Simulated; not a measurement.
# Simulated STM of Ag(332), part 3 of 3

Wanted: filled- and empty-state images of Ag(332).

Plane-wave DFT, PBEsol, built-in PAW (the session's first sound run).

So far, work function, upper face (eV): step 2 (relaxation) 4.46.

**3. Images and spectra (continued)**

Level of this step: plane-wave DFT, PBEsol, built-in PAW; Tersoff-Hamann images.

Band density in the cb plane at fractional x = 0.500, with atoms of Ag within 0.2 Å of it.

Ten steps, logarithmic in the rise over the least value, from '0' (0.00 × 1e-2 Å⁻³) to '9' (9.58 × 1e-2 Å⁻³), each cell a mean:
```
00012456666555578875555555555555543210000000
00123456689744555555555555555555543210000000
00123456689744555555555554455665542110000000
00123456665444555555555554578766542100000000
00123455555545555555555554589866542100000000
01123455555555555555787655566666532100000000
01234555555555555556899755556655432100000000
01234555555556776555676555555554321100000000
01234555544468997555555555555554321000000000
12345666654457876555555555555554321000000000
12356679864455555555555555555543211000000000
11346667754455555555554445666543210000000000
01234566555555555555554468986653210000000000
00123444555555555556555457876643210000000000
00011233445555555689865555665543210000000000
00001123455665555689865555555443211000000000
00000123566787545566555555555544332100000000
00000123566898644555555555555555543210000000
00000123456675445555555555555566664321000000
00001123455555545555555555445898665421000000
00001234555555455555556776545687665321000000
00001234555555555555568997544555654321000000
00011234555555556655557876545555554311000000
00012345565555579985555555555555543210000000
```
Columns run along c (16.0 Å, from fractional 0.23 to 0.85 of the cell), rows up along b (13.6 Å). Atoms in or near the plane, at fractional coordinates: Ag at (0.33, 0.55), Ag at (0.36, 0.91), Ag at (0.40, 0.27), Ag at (0.43, 0.64), Ag at (0.46, 0.00), Ag at (0.50, 0.37), Ag at (0.53, 0.73), Ag at (0.56, 0.09), Ag at (0.60, 0.46), Ag at (0.63, 0.82), Ag at (0.66, 0.18).

By hand: a state at energy E under a flat barrier decays with κ = 0.512 √(barrier in eV) Å⁻¹. For the window at +0.1 V the mean barrier is 4.48 − (+0.05) = 4.43 eV, so κ = 1.08 Å⁻¹ for states at the zone centre; the fit gives 1.11 Å⁻¹. It is larger, as for states with momentum along the surface, which decay faster.

Over the biases and setpoints the corrugation runs from 1.1 to 1.5 Å.

**4. Varying the input**

A run with a changed input: it repeats the earlier run that gave the images with kpoints.mp_grid.grid from [20, 6, 1] to [5, 2, 1]; its output block differs too.

input.yaml

```yaml
crystal:
  lattice:
    - [2.89206674, 0.0, 0.0]
    - [0.0, 13.56499539, 0.0]
    - [0.0, 0.0, 25.7199092989]
  atoms:
    - { symbol: Ag, position: [0.5, 0.54545455, 0.3304832805] }
    - { symbol: Ag, position: [0.0, 0.72727273, 0.3474349525] }
    - { symbol: Ag, position: [0.5, 0.90909091, 0.3643866244] }
    - { symbol: Ag, position: [0.0, 0.09090909, 0.3813382964] }
    - { symbol: Ag, position: [0.5, 0.27272727, 0.3982899683] }
    - { symbol: Ag, position: [0.0, 0.45454545, 0.4152416403] }
    - { symbol: Ag, position: [0.5, 0.63636364, 0.4321933122] }
    - { symbol: Ag, position: [0.0, 0.8185032044, 0.4468323535] }
    - { symbol: Ag, position: [0.5, 0.0015572489, 0.4636536349] }
    - { symbol: Ag, position: [0.0, 0.1851618468, 0.480819292] }
    - { symbol: Ag, position: [0.5, 0.3651094579, 0.4985822392] }
    - { symbol: Ag, position: [0.0, 0.5457687464, 0.5149767044] }
    - { symbol: Ag, position: [0.5, 0.728206615, 0.5299653834] }
    - { symbol: Ag, position: [0.0, 0.9101409943, 0.5457789089] }
    - { symbol: Ag, position: [0.5, 0.0933193291, 0.5616435108] }
    - { symbol: Ag, position: [0.0, 0.2794209119, 0.5828985994] }
    - { symbol: Ag, position: [0.5, 0.4591560008, 0.5986324379] }
    - { symbol: Ag, position: [0.0, 0.6396883807, 0.613626887] }
    - { symbol: Ag, position: [0.5, 0.819116117, 0.6290073505] }
    - { symbol: Ag, position: [0.0, -0.00219075, 0.6447683592] }
    - { symbol: Ag, position: [0.5, 0.1750972845, 0.6591933358] }
kpoints:
  mp_grid: { grid: [5, 2, 1] }
hamiltonian:
  xc: pbesol
scf:
  occupations: { method: fermi_dirac, width: 0.05 }
  convergence: { dr2_threshold: 1.0e-09 }
  n_extra_bands: 39
efield:
  axis: 3
  dipole_correction: true
  ramp_position: 0.97
  ramp_width: 0.06
output:
  band_densities: [{ e_range: [-0.5, 0] }, { e_range: [0, 0.5] }]
  write_potential: true
  write_density: true
  volumetric_format: npy
```

Started as:

```sh
$ dft run input.yaml --threads 4 --pin off --max-ram 12288MiB --backend cpu --events-out ev --progress --plain --runs-dir out
```

Numbers of over 12 decimals in the logs are rounded to 6 here.

Log:

```text
[...]
Crystal: 21 atoms, lattice volume = 1009.014 Å³
Basis set: ecut = 420 eV, 19697 PW (Γ)
Bands: 239, of which v1, the nominal top of the filled ones, is band 200 counted from 1 (199 counted from 0)
Symmetry: 2 space group operations
[...]
k-points: 6 of 10
[...]
SCF iter   1: F=—  HF=-157962.091731 eV  |F-HF|=—  |Δ(HF+E_count)|=         —  Δρ=5.22e-3  dr2=3.18e-1  ethr=1.77e-3  p=-0.009 e·Å  D=-1.59e-3 V/Å  ΔV_dip=0.04 eV  dr2_dipole=3.79e-4  V_vac-E_F(+/−)=4.42/4.38 eV  ⟨swp⟩=6.8  Hψ=5712  notcnv=0  defer=105
[...]
SCF iter  12: F=-157962.032807 eV  HF=-157962.032807 eV  |F-HF|=8.73e-11  |Δ(HF+E_count)|=   1.16e-9  Δρ=1.56e-7  dr2=4.20e-10  ethr=1.00e-12  p=-0.005 e·Å  D=-8.22e-4 V/Å  ΔV_dip=0.02 eV  dr2_dipole=4.98e-11  V_vac-E_F(+/−)=4.41/4.38 eV  ⟨swp⟩=14.2  Hψ=5538  notcnv=0
SCF 1 converged in 12 iterations: F = -157962.032807 eV  dr2 = 4.20e-10
[...]
SCF converged after 12 iterations
Free energy (F): -157962.032807 eV
[...]
Internal energy: -157961.968833 eV  (E = F + TS)
E sigma→0 (E₀):  -157962.000820 eV
Entropy (-TS):   -0.063974 eV (-3.046 meV/atom)
Fermi energy:    3.298299 eV
Dipole field:    D = -0.000826 V/Å  (p = -0.004607 e·Å, saw-weighted, corrected)
Work function:   Φ+ = 4.4051 eV   Φ− = 4.3839 eV
[...]
--- Band table (eV; the first three rows and the last of 6) ---
  k-point 0: bands = [... 196 lower, 0.9472, 0.9822, 1.0213, 1.5239, 1.9100, 1.9419, 2.5395, 2.9955, ... 35 higher]
  k-point 1: bands = [... 196 lower, 0.5618, 0.7315, 1.0951, 1.9378, 2.2839, 2.7387, 2.9274, 3.1273, ... 35 higher]
  k-point 2: bands = [... 196 lower, 1.8274, 2.1344, 2.2887, 2.5227, 3.1751, 3.1893, 3.5037, 3.9341, ... 35 higher]
  k-point 5: bands = [... 196 lower, 3.4164, 3.7292, 3.7368, 4.8102, 5.0581, 5.1709, 5.3548, 5.6899, ... 35 higher]
--- Band densities, each state counted as filled ---
  window                                       electrons  max residual (eV)  cut levels
  e_range: [-0.5, 0]                            2.200000             2.3e-6           0
  e_range: [0, 0.5]                             4.200000             8.8e-5           0
```

Run time: 68 s. Hardware: 4 threads of Arm Neoverse V2, shared host; peak memory 4.6 GiB.

```
                                    quantity   this run  earlier run  difference
              work function, upper face (eV)      4.405        4.476      -0.070
               dipole along the normal (e·Å)  -0.004607    -0.004242     -3.6e-4
              decay constant at -0.5 V (Å⁻¹)      1.132        1.143      -0.011
corrugation at -0.5 V, setpoint from 3 Å (Å)      1.453        1.448      0.0048
              decay constant at +0.5 V (Å⁻¹)      1.096        1.081       0.015
corrugation at +0.5 V, setpoint from 3 Å (Å)      1.582        1.450        0.13
```

What moves beyond 0.01 in its unit (for the dipole 0.5 % and 5e-5 e·Å, for corrugations under 0.1 Å a tenth of their size): corrugation at +0.5 V, setpoint from 3 Å (+0.132 Å), dipole along the normal (-0.000365 e·Å), work function, upper face (-0.0704 eV), decay constant at +0.5 V (+0.0153 Å⁻¹) and decay constant at -0.5 V (-0.0107 Å⁻¹).

The change shows in the results, which are not taken further.

**5. A changed input**

This step: plane-wave DFT, PBEsol, built-in PAW; Tersoff-Hamann images, but for the change named below.

An input spoilt on purpose, to show how the run answers: it repeats the earlier run that gave the images with magnetization to spin_polarized: true, spin_orbit: true and hamiltonian.pseudopotentials to kind: nc, and scf.max_iter set to 100; its output block differs too.

Edit input.yaml of step 4 so:

```diff
@@ -28,5 +28,6 @@
 kpoints:
-  mp_grid: { grid: [5, 2, 1] }
+  mp_grid: { grid: [20, 6, 1] }
 hamiltonian:
   xc: pbesol
+  pseudopotentials: { kind: nc }
 scf:
@@ -35,2 +36,3 @@
   n_extra_bands: 39
+  max_iter: 100
 efield:
@@ -45 +47,4 @@
   volumetric_format: npy
+magnetization:
+  spin_polarized: true
+  spin_orbit: true
```

Log:

```text
Error: 2 input errors — fix all and re-run
  1. inconsistent input (magnetization.spin_orbit, magnetization.noncollinear): true requires noncollinear: true — spin–orbit coupling acts on 2-spinor wavefunctions; set both flags
  2. inconsistent input (magnetization.spin_orbit, hamiltonian.pseudopotentials.kind): true requires a fully-relativistic hamiltonian.pseudopotentials.kind (nc_fr or paw_fr), or kind: all_electron without datasets and paw, which then solves Dirac's equation on LAPW. paw_fr resolves this project's PAW files (source: dft) by j as it reads them
```

It took 0.02 s on 4 threads; peak memory 0.031 GiB.

The input was rejected at the start.

The program's message: “Error: 2 input errors — fix all and re-run”

The fault put into the input: spin-orbit coupling asked of a collinear run on scalar files.

**6. What came out**

* work function: 4.48 eV
* filled states, sample bias -0.1 V, setpoint the mean density at 3 Å: corrugation 1.3 Å, highest over Ag
* filled states, sample bias -0.1 V, setpoint the mean density at 5 Å: corrugation 1.2 Å, highest over Ag
* filled states, sample bias -0.5 V, setpoint the mean density at 3 Å: corrugation 1.4 Å, highest over Ag
* filled states, sample bias -0.5 V, setpoint the mean density at 5 Å: corrugation 1.2 Å, highest over Ag
* filled states, sample bias -1 V, setpoint the mean density at 3 Å: corrugation 1.4 Å, highest over Ag
* filled states, sample bias -1 V, setpoint the mean density at 5 Å: corrugation 1.2 Å, highest over Ag
* empty states, sample bias +0.1 V, setpoint the mean density at 3 Å: corrugation 1.3 Å, highest over Ag
* empty states, sample bias +0.1 V, setpoint the mean density at 5 Å: corrugation 1.1 Å, highest over Ag
* empty states, sample bias +0.5 V, setpoint the mean density at 3 Å: corrugation 1.5 Å, highest over Ag
* empty states, sample bias +0.5 V, setpoint the mean density at 5 Å: corrugation 1.2 Å, highest 0.9 Å off the nearest upper atom (Ag)
* empty states, sample bias +1 V, setpoint the mean density at 3 Å: corrugation 1.5 Å, highest over Ag
* empty states, sample bias +1 V, setpoint the mean density at 5 Å: corrugation 1.3 Å, highest over Ag

The bright spots lie over Ag in the filled states and over Ag or, by bias and height, over a point to the side of Ag in the empty states, with corrugations from 1.1 to 1.5 Å. Between 3 and 5 Å the density falls as exp(−2κz) with κ from 1.05 to 1.19 Å⁻¹, so the current drops by a factor of 8.2 to 11 per ångström. On this stepped face the corrugation is mostly the profile of the step. Windows of 0.1 eV or less hold few states of the mesh, so their images are sensitive to sampling. The Tersoff-Hamann model takes an s-wave tip and leaves out forces between tip and sample. The in-plane cell was held at the value typed in, not relaxed. Spin-orbit coupling is left out, which matters for the bands of elements this heavy.

[Logs are printed without paths, hosts, clocks, repeated set-up lines and the standing remarks that a program may print on its own settings, such as how far it seeks lower states.]

[Hosts, paths, dates, database ids (printed as entryN), source tags and the programs' standing remarks are cut or masked in the printed files.]
